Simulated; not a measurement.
# NaF (001) on TaC(001): work function and capacitance, part 3 of 6

How does NaF (001) on TaC(001) act as a gate dielectric or work-function layer?

Plane-wave DFT, PBE, built-in PAW.

So far, work function, upper face (eV): step 2 (the bare metal) 3.69; step 3 (10 atoms, units 1) 1.41.

## (6) Field on, atoms free, 10 atoms, units 1, field 0.1 V/Å

Now the atoms may follow the field. A weak field makes forces of meV/Å to tens of meV/Å, so the force tolerance is set well below the usual one.

File input.yaml:

```yaml
crystal:
  lattice:
    - [3.2739044, 0.0, 0.0]
    - [0.0, 3.2739044, 0.0]
    - [0.0, 0.0, 26.8762579271]
  atoms:
    - { symbol: Ta, position: [0.5, 0.5, 0.3348680469] }
    - { symbol: C, position: [0.0, 0.0, 0.3348680469] }
    - { symbol: Ta, position: [0.0, 0.0, 0.4153946086] }
    - { symbol: C, position: [0.5, 0.5, 0.4153946086] }
    - { symbol: Ta, position: [0.5, 0.5, 0.4961748983] }
    - { symbol: C, position: [0.0, 0.0, 0.4983514055] }
    - { symbol: Ta, position: [0.0, 0.0, 0.5755614873] }
    - { symbol: C, position: [0.5, 0.5, 0.5801479444] }
    - { symbol: Na, position: [0.5, 0.5, 0.6725052233] }
    - { symbol: F, position: [0.0, 0.0, 0.6700284988] }
kpoints:
  mp_grid: { grid: [10, 10, 1] }
hamiltonian:
  xc: pbe
scf:
  occupations: { method: fermi_dirac, width: 0.1 }
  convergence: { dr2_threshold: 1.0e-10 }
efield:
  axis: 3
  dipole_correction: true
  ramp_position: 0.97
  ramp_width: 0.06
  amplitude: 0.1
relax:
  f_tol: 0.001
  max_steps: 60
  constraints: [{ sites: [0, 1, 2, 3] }]
output:
  write_potential: true
  write_density: true
  volumetric_format: npy
```

Command:

```console
$ dft run input.yaml --threads 4 --pin off --max-ram 12288MiB --backend cpu --events-out ev --progress --plain --runs-dir out
```

Numbers of over 12 decimals in the logs are rounded to 6 here.

The program printed:

```text
[...]
Crystal: 10 atoms, lattice volume = 288.072 Å³
Basis set: ecut = 420 eV, 5681 PW (Γ), exchange–correlation on 48×48×360 points (8 copies of the dense FFT grid, shifted against one another)
Bands: 52, of which v1, the nominal top of the filled ones, is band 42 counted from 1 (41 counted from 0)
Symmetry: 8 space group operations
[...]
k-points: 21 of 100
[...]
SCF iter   1: F=—  HF=-43042.531813 eV  |F-HF|=—  |Δ(HF+E_count)|=         —  Δρ=9.49e-2  dr2=4.51e1  ethr=3.10e-3  p=0.073 e·Å  D=4.57e-2 V/Å  ΔV_dip=-1.23 eV  dr2_dipole=9.69e-1  V_vac-E_F(+/−)=7.43/6.20 eV  ⟨swp⟩=10.0  Hψ=5195  notcnv=0  defer=1
[...]
SCF iter  16: F=-43032.134615 eV  HF=-43032.134615 eV  |F-HF|=9.46e-11  |Δ(HF+E_count)|=  6.55e-11  Δρ=7.64e-8  dr2=2.98e-11  ethr=1.00e-12  p=0.193 e·Å  D=1.21e-1 V/Å  ΔV_dip=-3.26 eV  dr2_dipole=3.14e-12  V_vac-E_F(+/−)=1.89/2.70 eV  ⟨swp⟩=9.9  Hψ=7012  notcnv=0
SCF 1 converged in 16 iterations: F = -43032.134615 eV  dr2 = 2.98e-11
[...]
relax step   1: F+E_penalty+E_count = -43032.13461511 eV  Δ(F+E_penalty+E_count) = +0.000e0 eV  max|allowed force component| = 5.413e-3 eV/Å  Δτ_max = 0.0000 Å  (16 SCF iters, accepted)
[...]
SCF iter   6: F=-43032.134622 eV  HF=-43032.134622 eV  |F-HF|=5.09e-11  |Δ(HF+E_count)|=  5.53e-10  Δρ=1.08e-7  dr2=5.16e-11  ethr=1.00e-12  p=0.193 e·Å  D=1.21e-1 V/Å  ΔV_dip=-3.26 eV  dr2_dipole=1.54e-12  V_vac-E_F(+/−)=1.89/2.70 eV  ⟨swp⟩=7.2  Hψ=7004  notcnv=0
SCF 2 converged in 6 iterations: F = -43032.134622 eV  dr2 = 5.16e-11
relax step   2: F+E_penalty+E_count = -43032.13462249 eV  Δ(F+E_penalty+E_count) = -7.381e-6 eV  max|allowed force component| = 4.534e-3 eV/Å  Δτ_max = 0.0010 Å  (6 SCF iters, accepted)
SCF iter   1: F=—  HF=-43032.134815 eV  |F-HF|=—  |Δ(HF+E_count)|=         —  Δρ=4.62e-5  dr2=2.47e-5  ethr=1.11e-7  p=0.193 e·Å  D=1.21e-1 V/Å  ΔV_dip=-3.26 eV  dr2_dipole=1.19e-5  V_vac-E_F(+/−)=1.89/2.70 eV  ⟨swp⟩=2.8  Hψ=1922  notcnv=0  defer=3
[...]
SCF iter   7: F=-43032.134624 eV  HF=-43032.134624 eV  |F-HF|=4.37e-11  |Δ(HF+E_count)|=  1.67e-10  Δρ=3.29e-8  dr2=1.91e-11  ethr=1.00e-12  p=0.193 e·Å  D=1.22e-1 V/Å  ΔV_dip=-3.27 eV  dr2_dipole=4.86e-12  V_vac-E_F(+/−)=1.89/2.70 eV  ⟨swp⟩=8.3  Hψ=6143  notcnv=0
SCF 3 converged in 7 iterations: F = -43032.134624 eV  dr2 = 1.91e-11
relax step   3: F+E_penalty+E_count = -43032.13462411 eV  Δ(F+E_penalty+E_count) = -1.619e-6 eV  max|allowed force component| = 2.766e-3 eV/Å  Δτ_max = 0.0015 Å  (7 SCF iters, accepted)
SCF iter   1: F=—  HF=-43032.134803 eV  |F-HF|=—  |Δ(HF+E_count)|=         —  Δρ=1.20e-5  dr2=7.76e-7  ethr=9.32e-9  p=0.193 e·Å  D=1.22e-1 V/Å  ΔV_dip=-3.27 eV  dr2_dipole=2.47e-7  V_vac-E_F(+/−)=1.89/2.70 eV  ⟨swp⟩=2.2  Hψ=2255  notcnv=0  defer=3
[...]
SCF iter   6: F=-43032.134625 eV  HF=-43032.134625 eV  |F-HF|=4.37e-11  |Δ(HF+E_count)|=  2.33e-10  Δρ=6.26e-8  dr2=2.64e-11  ethr=1.00e-12  p=0.193 e·Å  D=1.22e-1 V/Å  ΔV_dip=-3.27 eV  dr2_dipole=1.22e-11  V_vac-E_F(+/−)=1.89/2.70 eV  ⟨swp⟩=8.5  Hψ=6127  notcnv=0
SCF 4 converged in 6 iterations: F = -43032.134625 eV  dr2 = 2.64e-11
relax step   4: F+E_penalty+E_count = -43032.13462461 eV  Δ(F+E_penalty+E_count) = -5.039e-7 eV  max|allowed force component| = 7.814e-4 eV/Å  Δτ_max = 0.0002 Å  (6 SCF iters, accepted)
[...]
SCF converged after 6 iterations
Free energy (F): -43032.134625 eV
[...]
Internal energy: -43032.009597 eV  (E = F + TS)
E sigma→0 (E₀):  -43032.072111 eV
Entropy (-TS):   -0.125028 eV (-12.503 meV/atom)
Fermi energy:    5.322255 eV
Dipole field:    D = 0.121535 V/Å  (p = 0.193482 e·Å, saw-weighted, corrected)
Work function:   not extracted (applied field tilts the vacuum); planar V_es + V_field profile in the machine report
[...]
--- Forces (eV/Å), atoms counted from 1 ---
  atom   1  Ta     0.00000000     0.00000000     2.41922709
  atom   2  C     -0.00000000     0.00000000    -1.75802150
  atom   3  Ta    -0.00000000     0.00000000     1.05400187
  atom   4  C      0.00000000     0.00000000    -1.71509221
  atom   5  Ta    -0.00000000     0.00000000     0.00006573
  atom   6  C      0.00000000     0.00000000    -0.00078144
  atom   7  Ta     0.00000000     0.00000000     0.00066633
  atom   8  C      0.00000000     0.00000000    -0.00010635
  atom   9  Na    -0.00000000     0.00000000    -0.00009458
  atom  10  F      0.00000000     0.00000000     0.00011269
  max |Σ_I F_I| component: 2.24e-5 eV/Å
--- Band table (eV; the first three rows and the last of 21) ---
  k-point 0: bands = [... 38 lower, 3.2346, 3.4124, 3.4124, 4.1351, 4.5258, 4.5258, 5.3940, 5.4113, ... 6 higher]
  k-point 1: bands = [... 38 lower, 3.0998, 3.3946, 3.6529, 3.7625, 4.0682, 4.8615, 5.0112, 5.2679, ... 6 higher]
  k-point 2: bands = [... 38 lower, 2.3421, 2.5489, 4.0788, 4.4665, 4.8064, 5.0046, 5.3758, 5.5040, ... 6 higher]
  k-point 20: bands = [... 38 lower, 3.2502, 3.2502, 3.4580, 3.6120, 5.4959, 5.4959, 7.4693, 7.6494, ... 6 higher]
--- Relaxed structure (4 steps of the walk, 4 accepted, 0 SCFs on fresh bases) ---
  F+E_penalty+E_count = -43032.13462461 eV   max|allowed force component| = 7.814e-4 eV/Å
  atoms:
    - { symbol: Ta, position: [0.5, 0.5, 0.334868] }
    - { symbol: C, position: [0.0, 0.0, 0.334868] }
    - { symbol: Ta, position: [0.0, 0.0, 0.415395] }
    - { symbol: C, position: [0.5, 0.5, 0.415395] }
    - { symbol: Ta, position: [0.5, 0.5, 0.496194] }
    - { symbol: C, position: [0, 0.0, 0.498362] }
    - { symbol: Ta, position: [0, 0.0, 0.575581] }
    - { symbol: C, position: [0.5, 0.5, 0.580159] }
    - { symbol: Na, position: [0.5, 0.5, 0.672535] }
    - { symbol: F, position: [0, 0.0, 0.669950] }
```

Wall time 36 s (4 threads of Arm Neoverse V1, shared host); peak memory 0.73 GiB; 2.3 min of CPU time.

Hardly anything moved in the relaxation; the energy changed by under 0.2 meV an atom.

Numbers from this step:

| Quantity | Value |
| --- | --- |
| energy at zero smearing | -43032.0721 eV |
| dipole along the normal | 0.1935 e·Å |

The relaxation took 4 steps and lowered the energy by 9.5e-6 eV; the largest force on the free atoms ends at 7.8e-4 eV/Å.

The dipole is 0.193 e·Å.

## (7) Relaxing in the field, 10 atoms, units 1, field -0.1 V/Å

The opposite sign, again from the field-free geometry; the difference of the two cancels what relaxes without a field.

Changes to input.yaml since step 6:

```diff
@@ -28,3 +28,3 @@
   ramp_width: 0.06
-  amplitude: 0.1
+  amplitude: -0.1
 relax:
```

The program printed:

```text
[...]
Crystal: 10 atoms, lattice volume = 288.072 Å³
Basis set: ecut = 420 eV, 5681 PW (Γ), exchange–correlation on 48×48×360 points (8 copies of the dense FFT grid, shifted against one another)
Bands: 52, of which v1, the nominal top of the filled ones, is band 42 counted from 1 (41 counted from 0)
Symmetry: 8 space group operations
[...]
k-points: 21 of 100
[...]
SCF iter   1: F=—  HF=-43042.537991 eV  |F-HF|=—  |Δ(HF+E_count)|=         —  Δρ=9.49e-2  dr2=4.51e1  ethr=3.10e-3  p=-0.073 e·Å  D=-4.57e-2 V/Å  ΔV_dip=1.23 eV  dr2_dipole=8.49e-1  V_vac-E_F(+/−)=6.21/7.46 eV  ⟨swp⟩=10.0  Hψ=5219  notcnv=0  defer=1
[...]
SCF iter  22: F=-43032.112152 eV  HF=-43032.112152 eV  |F-HF|=9.46e-11  |Δ(HF+E_count)|=  1.67e-10  Δρ=4.53e-8  dr2=5.09e-11  ethr=1.00e-12  p=0.027 e·Å  D=1.67e-2 V/Å  ΔV_dip=-0.45 eV  dr2_dipole=2.83e-11  V_vac-E_F(+/−)=0.99/3.91 eV  ⟨swp⟩=7.2  Hψ=7183  notcnv=0
[...]
SCF 1 converged in 22 iterations: F = -43032.112152 eV  dr2 = 5.09e-11
[...]
relax step   1: F+E_penalty+E_count = -43032.11215180 eV  Δ(F+E_penalty+E_count) = +0.000e0 eV  max|allowed force component| = 1.383e-2 eV/Å  Δτ_max = 0.0000 Å  (22 SCF iters, accepted)
[...]
SCF iter   8: F=-43032.112201 eV  HF=-43032.112201 eV  |F-HF|=1.24e-10  |Δ(HF+E_count)|=  3.86e-10  Δρ=6.46e-8  dr2=4.08e-11  ethr=1.00e-12  p=0.026 e·Å  D=1.61e-2 V/Å  ΔV_dip=-0.43 eV  dr2_dipole=2.00e-12  V_vac-E_F(+/−)=1.00/3.91 eV  ⟨swp⟩=9.4  Hψ=6747  notcnv=0
[...]
SCF 2 converged in 8 iterations: F = -43032.112201 eV  dr2 = 4.08e-11
relax step   2: F+E_penalty+E_count = -43032.11220105 eV  Δ(F+E_penalty+E_count) = -4.925e-5 eV  max|allowed force component| = 1.063e-2 eV/Å  Δτ_max = 0.0022 Å  (8 SCF iters, accepted)
SCF iter   1: F=—  HF=-43032.112593 eV  |F-HF|=—  |Δ(HF+E_count)|=         —  Δρ=2.96e-4  dr2=6.33e-4  ethr=9.64e-6  p=0.026 e·Å  D=1.61e-2 V/Å  ΔV_dip=-0.43 eV  dr2_dipole=1.68e-4  V_vac-E_F(+/−)=1.00/3.91 eV  ⟨swp⟩=2.9  Hψ=1870  notcnv=0  defer=3
[...]
SCF iter  10: F=-43032.112247 eV  HF=-43032.112247 eV  |F-HF|=1.46e-11  |Δ(HF+E_count)|=   1.14e-9  Δρ=9.38e-8  dr2=6.19e-11  ethr=1.00e-12  p=0.023 e·Å  D=1.44e-2 V/Å  ΔV_dip=-0.39 eV  dr2_dipole=6.90e-17  V_vac-E_F(+/−)=1.05/3.91 eV  ⟨swp⟩=9.1  Hψ=6658  notcnv=0
[...]
SCF 3 converged in 10 iterations: F = -43032.112247 eV  dr2 = 6.19e-11
relax step   3: F+E_penalty+E_count = -43032.11224699 eV  Δ(F+E_penalty+E_count) = -4.594e-5 eV  max|allowed force component| = 2.203e-2 eV/Å  Δτ_max = 0.0105 Å  (10 SCF iters, accepted)
[...]
relax step   4: F+E_penalty+E_count = -43032.11225873 eV  Δ(F+E_penalty+E_count) = -1.175e-5 eV  max|allowed force component| = 5.556e-3 eV/Å  Δτ_max = 0.0020 Å  (8 SCF iters, accepted)
[...]
relax step   5: F+E_penalty+E_count = -43032.11226149 eV  Δ(F+E_penalty+E_count) = -2.755e-6 eV  max|allowed force component| = 2.732e-3 eV/Å  Δτ_max = 0.0011 Å  (7 SCF iters, accepted)
SCF iter   1: F=—  HF=-43032.112542 eV  |F-HF|=—  |Δ(HF+E_count)|=         —  Δρ=1.11e-5  dr2=5.53e-7  ethr=4.75e-9  p=0.023 e·Å  D=1.44e-2 V/Å  ΔV_dip=-0.39 eV  dr2_dipole=1.50e-7  V_vac-E_F(+/−)=1.05/3.91 eV  ⟨swp⟩=2.0  Hψ=2266  notcnv=0  defer=3
[...]
SCF iter   7: F=-43032.112262 eV  HF=-43032.112262 eV  |F-HF|=1.46e-10  |Δ(HF+E_count)|=  2.91e-10  Δρ=7.27e-8  dr2=8.83e-11  ethr=1.00e-12  p=0.023 e·Å  D=1.44e-2 V/Å  ΔV_dip=-0.39 eV  dr2_dipole=6.01e-11  V_vac-E_F(+/−)=1.05/3.91 eV  ⟨swp⟩=8.5  Hψ=6208  notcnv=0
[...]
SCF 6 converged in 7 iterations: F = -43032.112262 eV  dr2 = 8.83e-11
relax step   6: F+E_penalty+E_count = -43032.11226181 eV  Δ(F+E_penalty+E_count) = -3.201e-7 eV  max|allowed force component| = 5.397e-5 eV/Å  Δτ_max = 0.0001 Å  (7 SCF iters, accepted)
[...]
SCF converged after 7 iterations
Free energy (F): -43032.112262 eV
[...]
Internal energy: -43031.986060 eV  (E = F + TS)
E sigma→0 (E₀):  -43032.049161 eV
Entropy (-TS):   -0.126202 eV (-12.620 meV/atom)
Fermi energy:    5.240905 eV
Dipole field:    D = 0.014363 V/Å  (p = 0.022866 e·Å, saw-weighted, corrected)
Work function:   not extracted (applied field tilts the vacuum); planar V_es + V_field profile in the machine report
[...]
--- Forces (eV/Å), atoms counted from 1 ---
  atom   1  Ta     0.00000000     0.00000000     2.40609899
  atom   2  C      0.00000000     0.00000000    -1.74173553
  atom   3  Ta     0.00000000     0.00000000     1.04522453
  atom   4  C      0.00000000     0.00000000    -1.70973470
  atom   5  Ta    -0.00000000     0.00000000     0.00005397
  atom   6  C     -0.00000000     0.00000000     0.00000281
  atom   7  Ta    -0.00000000     0.00000000     0.00002001
  atom   8  C     -0.00000000     0.00000000    -0.00001669
  atom   9  Na    -0.00000000     0.00000000    -0.00001228
  atom  10  F      0.00000000     0.00000000    -0.00000978
  max |Σ_I F_I| component: 1.09e-4 eV/Å
--- Band table (eV; the first three rows and the last of 21) ---
  k-point 0: bands = [... 38 lower, 3.1516, 3.3305, 3.3305, 4.0520, 4.4484, 4.4484, 5.2345, 5.3327, ... 6 higher]
  k-point 1: bands = [... 38 lower, 3.0181, 3.3162, 3.5731, 3.6819, 3.9876, 4.7824, 4.9313, 5.1737, ... 6 higher]
  k-point 2: bands = [... 38 lower, 2.2606, 2.4682, 3.9984, 4.3853, 4.7328, 4.9237, 5.2983, 5.4184, ... 6 higher]
  k-point 20: bands = [... 38 lower, 3.1735, 3.1735, 3.3783, 3.5371, 5.4155, 5.4155, 7.3957, 7.5664, ... 6 higher]
--- Relaxed structure (6 steps of the walk, 6 accepted, 0 SCFs on fresh bases) ---
  F+E_penalty+E_count = -43032.11226181 eV   max|allowed force component| = 5.397e-5 eV/Å
  atoms:
    - { symbol: Ta, position: [0.5, 0.5, 0.334868] }
    - { symbol: C, position: [0.0, 0.0, 0.334868] }
    - { symbol: Ta, position: [0.0, 0.0, 0.415395] }
    - { symbol: C, position: [0.5, 0.5, 0.415395] }
    - { symbol: Ta, position: [0.5, 0.5, 0.496194] }
    - { symbol: C, position: [0, 0.0, 0.498366] }
    - { symbol: Ta, position: [0, 0.0, 0.575624] }
    - { symbol: C, position: [0.5, 0.5, 0.580144] }
    - { symbol: Na, position: [0.5, 0.5, 0.672557] }
    - { symbol: F, position: [0, 0.0, 0.669531] }
```

Run time: 56 s. Hardware: 4 threads; peak memory 0.73 GiB; 3.6 min of CPU time.

The steps of the relaxation:

```tsv
step	energy less that of the first step (eV)	largest force component (eV/Å)
1	0.0000	0.0138
2	0.0000	0.0106
3	-0.0001	0.0220
4	-0.0001	0.0056
5	-0.0001	0.0027
6	-0.0001	0.0001
```

The run keeps the 8 symmetry operations that it works with, so distortions that break them were not tested.

The atoms that moved most (Å):

```tsv
atom	dx	dy	dz	length
F10	0.000	0.000	-0.013	0.013
```

Numbers from this step:

```
energy at zero smearing : -43032.0492 eV
dipole along the normal : 0.02287 e·Å
```

The relaxation took 6 steps and lowered the energy by 1.1e-4 eV; the largest force on the free atoms ends at 5.4e-5 eV/Å.

The dipole is 0.0229 e·Å.

(Part 3 of 6 ends here.)

[Logs are printed without paths, hosts, clocks, repeated set-up lines and the standing remarks that a program may print on its own settings, such as how far it seeks lower states.]

[Hosts, paths, dates, database ids (printed as entryN), source tags and the programs' standing remarks are cut or masked in the printed files.]

[Maps of the electrostatic potential energy from the program leave out the sawtooth potential of an applied field or a dipole correction, so their vacuum need not be flat; planar profiles and work functions include it.]
